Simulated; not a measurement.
**Simulated STM of Nb2COS MXene, 3 layers, AB**

Wanted: filled- and empty-state images of Nb2COS MXene, 3 layers, AB.

Main program and level: unnamed code; plane-wave DFT, r2SCAN-D4, built-in PAW, in the first sound run; inputs show where later runs differ.

## (1) The structure

The cell holds 15 atoms: 3 S, 6 Nb, 3 C and 3 O. Cell: a = 3.151 Å, b = 3.151 Å, c = 74.976 Å, α = 90.0°, β = 90.0°, γ = 120.0°. Vacuum lies along c.

## (2) Relaxing the slab

The starting cell is a guess, so the in-plane lattice and the atoms are relaxed first, with the slab cut off from its images along the normal.

The input, input.yaml:

```yaml
crystal:
  lattice:
    - [3.150576, 0.0, 0.0]
    - [-1.575288, 2.7284788526, 0.0]
    - [0.0, 0.0, 74.9760857744]
  atoms:
    - { symbol: S, position: [0.3333333333, 0.6666666667, 0.3534460318] }
    - { symbol: Nb, position: [0.6666666667, 0.3333333333, 0.3768228532] }
    - { symbol: C, position: [0.0, 0.0, 0.3934032514] }
    - { symbol: Nb, position: [0.3333333333, 0.6666666667, 0.4099836495] }
    - { symbol: O, position: [0.6666666667, 0.3333333333, 0.4249180913] }
    - { symbol: S, position: [0.6666666667, 0.3333333333, 0.4642639703] }
    - { symbol: Nb, position: [0.0, 0.0, 0.4876407917] }
    - { symbol: C, position: [0.3333333333, 0.6666666667, 0.5042211898] }
    - { symbol: Nb, position: [0.6666666667, 0.3333333333, 0.5208015879] }
    - { symbol: O, position: [0.0, 0.0, 0.5357360297] }
    - { symbol: S, position: [0.3333333333, 0.6666666667, 0.5750819087] }
    - { symbol: Nb, position: [0.6666666667, 0.3333333333, 0.5984587301] }
    - { symbol: C, position: [0.0, 0.0, 0.6150391283] }
    - { symbol: Nb, position: [0.3333333333, 0.6666666667, 0.6316195264] }
    - { symbol: O, position: [0.6666666667, 0.3333333333, 0.6465539682] }
  periodic: [true, true, false]
kpoints:
  mp_grid: { grid: [10, 10, 1] }
hamiltonian:
  xc: r2scan
  dispersion: d4
scf:
  occupations: { method: fermi_dirac, width: 0.05 }
  convergence: { dr2_threshold: 1.0e-09 }
relax:
  f_tol: 0.015
  max_steps: 90
  cell: {}
output:
  write_potential: true
  write_density: true
  volumetric_format: npy
```

Launch:

```sh
$ dft run input.yaml --threads 4 --pin off --max-ram 12288MiB --backend cpu --events-out ev --progress --plain --runs-dir out
```

Numbers of over 12 decimals in the logs are rounded to 6 here.

Output:

```text
Warning: relax.cell: scf.convergence.dr2_threshold = 1e-9 eV is looser than the 1.46703561891e-10 eV advised for a relaxation that steers and ends on the stress (1e-10 eV for each atom of the cell: 15, times the square of relax.cell.stress_2d_tol = 0.05 N/m over 32.0 Å (the atoms' height at the walk's start and 5 Å past either face), 1.564e-2 GPa, over a crystal's default 0.05). What an SCF threshold leaves in a stress goes as its square root, and in the free energy as the threshold itself, and one threshold admits the most on a small cell: [figures from the program's tests cut] Set scf.convergence.dr2_threshold to 1.46703561891e-10 eV or tighter. [rest of the remark cut]
Engine: dft, aarch64-unknown-linux-gnu
Pseudopotentials: kind: paw
Pseudopotential: S, paw, valence charge 6, recommended cutoff 500 eV (meta_gga), S.paw
Pseudopotential: Nb, paw, valence charge 13, recommended cutoff 500 eV (meta_gga), Nb.paw
Pseudopotential: C, paw, valence charge 4, recommended cutoff 500 eV (meta_gga), C.paw
Pseudopotential: O, paw, valence charge 6, recommended cutoff 500 eV (meta_gga), O.paw
Functional definition: r2SCAN
  parameter k0 = 0.174
  parameter k1 = 0.065
  parameter a1 = 4.9479
  exchange = r2scan_x(k0 = k0, k1 = k1, a1 = a1)
  correlation = r2scan_c
Crystal: 15 atoms, lattice volume = 644.515 Å³
Basis set: ecut = 500 eV, 16293 PW (Γ), exchange–correlation on 96×96×2304 points (64 copies of the dense FFT grid, shifted against one another)
Bands: 78, of which v1, the nominal top of the filled ones, is band 63 counted from 1 (62 counted from 0)
Symmetry: 6 space group operations
Space group: P3m1 (ITA 156), of the structure as read, at distance tolerance 8.6e-5 Å
k-points: 14 of 100 (time reversal used)
Non-local potential: S, projectors of the file, l = 0: 2, l = 1: 2, l = 2: 2
Non-local potential: Nb, projectors of the file, l = 0: 3, l = 1: 2, l = 2: 2, l = 3: 1
Non-local potential: C, projectors of the file, l = 0: 2, l = 1: 2, l = 2: 1
Non-local potential: O, projectors of the file, l = 0: 2, l = 1: 2, l = 2: 1
PAW form: soft (Blöchl's): semilocal exchange-correlation on the pseudo side does not see the compensation charge
PAW frozen core: S, regenerated for the run's functional (the file was generated under x = pbe(κ = 0.804, μ = 0.219515), c = pbe(β = 0.066725))
PAW frozen core: Nb, regenerated for the run's functional (the file was generated under x = pbe(κ = 0.804, μ = 0.219515), c = pbe(β = 0.066725))
PAW frozen core: C, regenerated for the run's functional (the file was generated under x = pbe(κ = 0.804, μ = 0.219515), c = pbe(β = 0.066725))
PAW frozen core: O, regenerated for the run's functional (the file was generated under x = pbe(κ = 0.804, μ = 0.219515), c = pbe(β = 0.066725))
PAW one-centre angular grid: S, 302 points (default); XC on 160 Gauss nodes
PAW one-centre angular grid: Nb, 590 points (default); XC on 160 Gauss nodes
PAW one-centre angular grid: C, 302 points (default); XC on 239 of its mesh's 2573 points in the sphere
PAW one-centre angular grid: O, 302 points (default); XC on 160 Gauss nodes
Initial density: superposition of atomic densities (neutral atoms: chi_scale 0, normalization atom), corrected by the library's trained network
Initial wavefunctions: pseudopotential atomic-orbital guess
Functional: x = r2scan, c = r2scan; τ floored in thin density (d = 2e-4 eV/Å³)
SCF iter   1: F=—  HF=-32574.632077 eV  |F-HF|=—  |Δ(HF+E_count)|=         —  Δρ=1.31e-2  dr2=1.40e2  dr2_τ=8.85e-1  ethr=1.77e-3  ⟨swp⟩=11.0  Hψ=7019  notcnv=0  defer=21
preconditioner: auto → LDOS  [insulator: Δε(μ)=0.114 eV  Ē_g=8.812 eV  σ=0.050 eV  W_gap=0.51  n_scr=48 (ndim 8)  ℏωp=12.9 eV  f_vac=0.666  D(μ)=3.11/eV (n_scr^D=22)  ε∞_Penn≈3.1  β→1.0]
SCF iter   2: F=—  HF=-32574.201001 eV  |F-HF|=—  |Δ(HF+E_count)|=   4.31e-1  Δρ=1.21e-2  dr2=2.77e1  dr2_τ=2.54e-1  ethr=1.77e-3  ⟨swp⟩=3.4  Hψ=2399  notcnv=0  defer=81
SCF iter   3: F=—  HF=-32573.931259 eV  |F-HF|=—  |Δ(HF+E_count)|=   2.70e-1  Δρ=1.94e-3  dr2=5.52e-1  dr2_τ=9.99e-3  ethr=1.77e-3  ⟨swp⟩=2.4  Hψ=1831  notcnv=0  defer=76
SCF iter   4: F=—  HF=-32573.921725 eV  |F-HF|=—  |Δ(HF+E_count)|=   9.53e-3  Δρ=5.88e-4  dr2=4.21e-2  dr2_τ=8.30e-4  ethr=4.38e-4  ⟨swp⟩=2.6  Hψ=1634  notcnv=0  defer=66
SCF iter   5: F=—  HF=-32573.924983 eV  |F-HF|=—  |Δ(HF+E_count)|=   3.26e-3  Δρ=3.65e-4  dr2=3.65e-3  dr2_τ=1.37e-4  ethr=3.34e-5  ⟨swp⟩=3.1  Hψ=1976  notcnv=0  defer=66
SCF iter   6: F=—  HF=-32573.924839 eV  |F-HF|=—  |Δ(HF+E_count)|=   1.44e-4  Δρ=1.96e-4  dr2=6.82e-4  dr2_τ=7.68e-5  ethr=2.90e-6  ⟨swp⟩=3.1  Hψ=2170  notcnv=0  defer=66
SCF iter   7: F=—  HF=-32573.924770 eV  |F-HF|=—  |Δ(HF+E_count)|=   6.87e-5  Δρ=6.23e-5  dr2=5.00e-5  dr2_τ=4.34e-6  ethr=5.41e-7  ⟨swp⟩=3.0  Hψ=1966  notcnv=0  defer=66
SCF iter   8: F=—  HF=-32573.924776 eV  |F-HF|=—  |Δ(HF+E_count)|=   5.47e-6  Δρ=2.36e-5  dr2=6.63e-6  dr2_τ=5.28e-7  ethr=3.97e-8  ⟨swp⟩=3.4  Hψ=2378  notcnv=0  defer=66
SCF iter   9: F=—  HF=-32573.924798 eV  |F-HF|=—  |Δ(HF+E_count)|=   2.21e-5  Δρ=5.99e-6  dr2=3.29e-7  dr2_τ=4.85e-8  ethr=5.26e-9  ⟨swp⟩=3.4  Hψ=2262  notcnv=0  defer=66
SCF iter  10: F=—  HF=-32573.924798 eV  |F-HF|=—  |Δ(HF+E_count)|=   2.50e-7  Δρ=2.43e-6  dr2=6.47e-8  dr2_τ=6.45e-9  ethr=2.61e-10  ⟨swp⟩=3.4  Hψ=2467  notcnv=0  defer=66
SCF iter  11: F=—  HF=-32573.924798 eV  |F-HF|=—  |Δ(HF+E_count)|=   3.94e-8  Δρ=1.03e-6  dr2=1.62e-8  dr2_τ=1.00e-9  ethr=5.14e-11  ⟨swp⟩=3.4  Hψ=2450  notcnv=0  defer=66
SCF iter  12: F=—  HF=-32573.924798 eV  |F-HF|=—  |Δ(HF+E_count)|=   1.81e-8  Δρ=3.93e-7  dr2=1.88e-9  dr2_τ=1.49e-10  ethr=1.28e-11  ⟨swp⟩=3.4  Hψ=2163  notcnv=0  defer=66
SCF iter  13: F=-32573.924798 eV  HF=-32573.924798 eV  |F-HF|=6.05e-9  |Δ(HF+E_count)|=  3.06e-10  Δρ=1.41e-7  dr2=2.15e-10  dr2_τ=2.90e-11  ethr=1.00e-12  ⟨swp⟩=12.4  Hψ=9344  notcnv=0
SCF 1 converged in 13 iterations: F = -32573.924798 eV  dr2 = 2.15e-10
  greatest PAW one-centre occupation: 1.001 electrons in one spin orbital (limit 2), on the Nb atom at site 13 (counted from 0), in its partial waves of l = 0
relax step   1: F+E_penalty+E_count = -32573.92479820 eV  Δ(F+E_penalty+E_count) = +0.000e0 eV  max|allowed force component| = 1.293e0 eV/Å  Δτ_max = 0.0000 Å  P = +3.284 N/m  Ω = 644.515 Å³  fix = [c, alpha, beta]  reactions: c +0.000 N/m  (13 SCF iters, accepted)
Crystal: 15 atoms, lattice volume = 670.349 Å³
Basis set: ecut = 500 eV, 16935 PW (Γ), exchange–correlation on 96×96×2304 points (64 copies of the dense FFT grid, shifted against one another)
Initial density: handed on by an earlier stage of this run
[...]
relax step   5: F+E_penalty+E_count = -32574.32779158 eV  Δ(F+E_penalty+E_count) = -8.258e-4 eV  max|allowed force component| = 9.146e-3 eV/Å  Δτ_max = 0.0229 Å  P = +0.012 N/m  Ω = 661.477 Å³  energy of the carried Pulay correction = -2.347e-3 eV  fix = [c, alpha, beta]  reactions: c +0.000 N/m  (10 SCF iters, accepted)
[...]
relax step   6: F+E_penalty+E_count = -32574.32823003 eV  Δ(F+E_penalty+E_count) = -4.384e-4 eV  max|allowed force component| = 8.927e-3 eV/Å  Δτ_max = 0.0383 Å  P = -0.081 N/m  Ω = 661.673 Å³  energy of the carried Pulay correction = -2.374e-3 eV  fix = [c, alpha, beta]  reactions: c -0.000 N/m  (10 SCF iters, accepted)
[...]
relax step   7: F+E_penalty+E_count = -32574.32824827 eV  Δ(F+E_penalty+E_count) = -1.824e-5 eV  max|allowed force component| = 5.493e-3 eV/Å  Δτ_max = 0.0036 Å  P = -0.013 N/m  Ω = 661.625 Å³  energy of the carried Pulay correction = -2.368e-3 eV  fix = [c, alpha, beta]  reactions: c -0.000 N/m  (8 SCF iters, accepted)
Initial wavefunctions: pseudopotential atomic-orbital guess (no wavefunctions were taken with the density)
iter 1 solved again at ethr=8.29e-8 eV; its pass at ethr=3.10e-3 eV (dr2=1.04e-4 eV) is discarded
SCF iter   1: F=—  HF=-32574.329250 eV  |F-HF|=—  |Δ(HF+E_count)|=         —  Δρ=6.53e-5  dr2=1.58e-6  dr2_τ=1.11e-5  ethr=8.29e-8  ⟨swp⟩=7.5  Hψ=13395  notcnv=0
SCF iter   2: F=—  HF=-32574.330572 eV  |F-HF|=—  |Δ(HF+E_count)|=   1.32e-3  Δρ=3.91e-6  dr2=1.13e-7  dr2_τ=9.67e-9  ethr=1.25e-9  ⟨swp⟩=4.4  Hψ=3103  notcnv=0
SCF iter   3: F=—  HF=-32574.330572 eV  |F-HF|=—  |Δ(HF+E_count)|=   1.37e-7  Δρ=1.49e-6  dr2=2.76e-8  dr2_τ=2.41e-9  ethr=8.95e-11  ⟨swp⟩=4.0  Hψ=2806  notcnv=0
SCF iter   4: F=—  HF=-32574.330572 eV  |F-HF|=—  |Δ(HF+E_count)|=   6.66e-9  Δρ=3.65e-7  dr2=1.72e-9  dr2_τ=2.13e-10  ethr=2.19e-11  ⟨swp⟩=3.0  Hψ=1975  notcnv=0
SCF iter   5: F=-32574.330572 eV  HF=-32574.330572 eV  |F-HF|=3.49e-9  |Δ(HF+E_count)|=   1.31e-9  Δρ=9.00e-8  dr2=6.69e-11  dr2_τ=2.13e-11  ethr=1.00e-12  ⟨swp⟩=18.4  Hψ=10709  notcnv=0
SCF 8 converged in 5 iterations: F = -32574.330572 eV  dr2 = 6.69e-11
relax step   8: F+E_penalty+E_count = -32574.33057210 eV  Δ(F+E_penalty+E_count) = -2.324e-3 eV  max|allowed force component| = 5.463e-3 eV/Å  Δτ_max = 0.0000 Å  P = -0.017 N/m  Ω = 661.625 Å³  fix = [c, alpha, beta]  reactions: c -0.000 N/m  stress off target by 1.68e-2 N/m on what of the cell is left free  SCF on the basis re-selected at this cell (its energy is not comparable with the rows above)  (5 SCF iters)
basis re-selected at this cell: Δ(F+E_penalty+E_count) = -2.324e-3 eV, ΔP = -0.004 N/m vs the last step (what re-selecting the basis moved, of the pressure what is left beyond the Pulay correction that the steps carried, after the strain that the cell walked since its last selection, with what the two solves' SCF thresholds leave and, on support functions, any second-order correction that the steps lacked; it is no m [...]
WARN: The output density's exchange-correlation potential varies sharply where the density is thin. Do not read a vacuum level from v_tot or v_xc, or from such a field of the output density. On a cell that repeats whose density bears no net charge and no dipole along the vacuum's axis use v_es (v_loc + v_h of the components); under efield.dipole_correction with no amplitude use v_es + v_field, which holds any externa [...]
SCF converged after 5 iterations
Free energy (F): -32574.330572 eV
Harris-Foulkes:  -32574.330572 eV  (|F-HF|=3.49e-9)
Internal energy: -32574.298330 eV  (E = F + TS)
E sigma→0 (E₀):  -32574.314451 eV
Entropy (-TS):   -0.032242 eV (-2.149 meV/atom)
Fermi energy:    -5.628747 eV
--- Per-component energies (eV) ---
  E_band       = -3121.894402
  E_kinetic    = 3480.364127
  E_local      = -1762178.474097  (includes V_loc(G=0)·N_el)
  E_nonlocal   = 1006.129402
  E_hartree    = 878722.544619
  E_xc         = -1662.265583
  E_vxc        = -2223.970180  (∫ρ·V_xc dr)
  E_paw        = -21143.989758  (= ΣΔE_a)
  E_vpaw       = -783.312828  (= ΣTr[D̂ρ^β])
  E_aug_tail   = 0.003055  (compensation charges beyond the density's cutoff)
  E_vtau       = 132.277387  (kinetic-family band-sum trace: ∫τ·v_τ [+ j·A + Jᵃ·Aᵃ] dr)
  E_ewald      = 869204.500008
  E_disp       = -1.456076  (pairwise vdW)
  E_core_change = -1.654028  (= ΣΔE_core)
  E_smearing   = -0.032242  (= −TS)
  E_closure    = -0.000000  (closes the sum)
  Σ components = -32574.330572   (vs F -32574.330572, Δ=0.00e0)
--- Forces (eV/Å), atoms counted from 1 ---
  atom   1  S     -0.00000000     0.00000000     0.00040282
  atom   2  Nb    -0.00000000     0.00000000     0.00038690
  atom   3  C      0.00000000     0.00000000    -0.00080889
  atom   4  Nb    -0.00000000     0.00000000    -0.00078254
  atom   5  O     -0.00000000     0.00000000     0.00075399
  atom   6  S     -0.00000000     0.00000000     0.00082612
  atom   7  Nb    -0.00000000     0.00000000     0.00176894
  atom   8  C      0.00000000     0.00000000    -0.00545620
  atom   9  Nb    -0.00000000     0.00000000     0.00408466
  atom  10  O     -0.00000000     0.00000000    -0.00087977
  atom  11  S     -0.00000000    -0.00000000     0.00057552
  atom  12  Nb    -0.00000000     0.00000000     0.00016665
  atom  13  C      0.00000000     0.00000000    -0.00270442
  atom  14  Nb    -0.00000000     0.00000000     0.00139632
  atom  15  O     -0.00000000     0.00000000     0.00037577
  max |Σ_I F_I| component: 1.06e-4 eV/Å
--- 2D stress c σ (N/m, compression-positive) ---
       -0.016801       0.000000       0.000000
        0.000000      -0.016801       0.000000
        0.000000       0.000000      -0.000000
  P = ½ c Tr σ = -0.0168 N/m
--- Band table (eV; the first three rows and the last of 14) ---
  k-point 0: bands = [... 59 lower, -6.3802, -6.2310, -6.2310, -6.2125, -6.2125, -6.2001, -6.2001, -5.7831, ... 11 higher]
  k-point 1: bands = [... 59 lower, -7.0373, -6.2619, -6.2373, -6.2144, -5.5337, -5.5291, -5.5192, -5.2014, ... 11 higher]
  k-point 2: bands = [... 59 lower, -7.4182, -6.8093, -6.7617, -6.7002, -5.0895, -5.0804, -5.0675, -4.5837, ... 11 higher]
  k-point 13: bands = [... 59 lower, -8.9024, -5.2868, -5.2606, -5.2473, -4.8370, -4.8025, -4.7715, -4.1021, ... 11 higher]
  the weakly bound empty levels are not read free of the cell's end (no_gap_told)
--- Relaxed structure (7 steps of the walk, 7 accepted, 1 SCFs on fresh bases) ---
  F+E_penalty+E_count = -32574.33057210 eV   max|allowed force component| = 5.463e-3 eV/Å   (the final SCF, on the basis selected at the relaxed cell)
  cell:  # Å, volume = 661.6247 Å³
    - [3.192120, 0, 0]
    - [-1.596060, 2.764457, 0]
    - [0, 0, 74.9760857744]
  atoms:
    - { symbol: S, position: [0.333333, 0.666667, 0.355502] }
    - { symbol: Nb, position: [0.666667, 0.333333, 0.377480] }
    - { symbol: C, position: [-1.8257000845974673e-17, -1.850371707681525e-17, 0.393896] }
    - { symbol: Nb, position: [0.333333, 0.666667, 0.410333] }
    - { symbol: O, position: [0.666667, 0.333333, 0.423959] }
    - { symbol: S, position: [0.666667, 0.333333, 0.467847] }
    - { symbol: Nb, position: [-1.8257000845975385e-17, -1.8503717076816672e-17, 0.489819] }
    - { symbol: C, position: [0.333333, 0.666667, 0.506234] }
    - { symbol: Nb, position: [0.666667, 0.333333, 0.522657] }
    - { symbol: O, position: [-1.8257000845975394e-17, -1.8503717076816693e-17, 0.536283] }
    - { symbol: S, position: [0.333333, 0.666667, 0.574083] }
    - { symbol: Nb, position: [0.666667, 0.333333, 0.596024] }
    - { symbol: C, position: [-1.825700084597423e-17, -1.8503717076814357e-17, 0.612456] }
    - { symbol: Nb, position: [0.333333, 0.666667, 0.628891] }
    - { symbol: O, position: [0.666667, 0.333333, 0.642527] }
```

Wall time 7.6 min (4 threads of Arm Neoverse V1, shared host); peak memory 2.9 GiB; 30 min of CPU time.

Step by step:

```csv
step,energy less that of the first step (eV),largest force component (eV/Å),volume (Å³)
1,0.0000,1.2928,644.52
2,-0.3013,0.5800,670.35
3,-0.3907,0.2549,663.98
4,-0.4022,0.0363,660.76
5,-0.4030,0.0091,661.48
6,-0.4034,0.0089,661.67
7,-0.4035,0.0055,661.62
8*,-0.4058,0.0055,661.62
```

Relaxation steps marked * repeat the geometry before them on a plane-wave basis chosen anew for their cell, so energy and pressure can jump there.

Forces are held to the 6 operations that the run works with; a distortion that breaks them can't arise in this run.

```csv
cell as run,before,after,change
a (Å),3.151,3.192,+1.3 %
b (Å),3.151,3.192,+1.3 %
```

The atoms that moved most (Å, along periodic axes as changes of fractional coordinates times the final cell, across vacuum about the mean position):

```csv
atom,dx,dy,dz,length
O15,0.000,0.000,-0.302,0.302
S6,0.000,0.000,0.269,0.269
Nb14,0.000,0.000,-0.205,0.205
C13,0.000,0.000,-0.194,0.194
Nb12,0.000,0.000,-0.183,0.183
Nb7,0.000,0.000,0.163,0.163
S1,0.000,0.000,0.154,0.154
C8,0.000,0.000,0.151,0.151
```

This step gave:

```
energy at zero smearing : -32574.3145 eV
```

The lattice constant a goes from 3.151 to 3.192 Å.

(Continued in part 2 of 3.)

[Logs are printed without paths, hosts, clocks, repeated set-up lines and the standing remarks that a program may print on its own settings, such as how far it seeks lower states.]

[Hosts, paths, dates, database ids (printed as entryN), source tags and the programs' standing remarks are cut or masked in the printed files.]
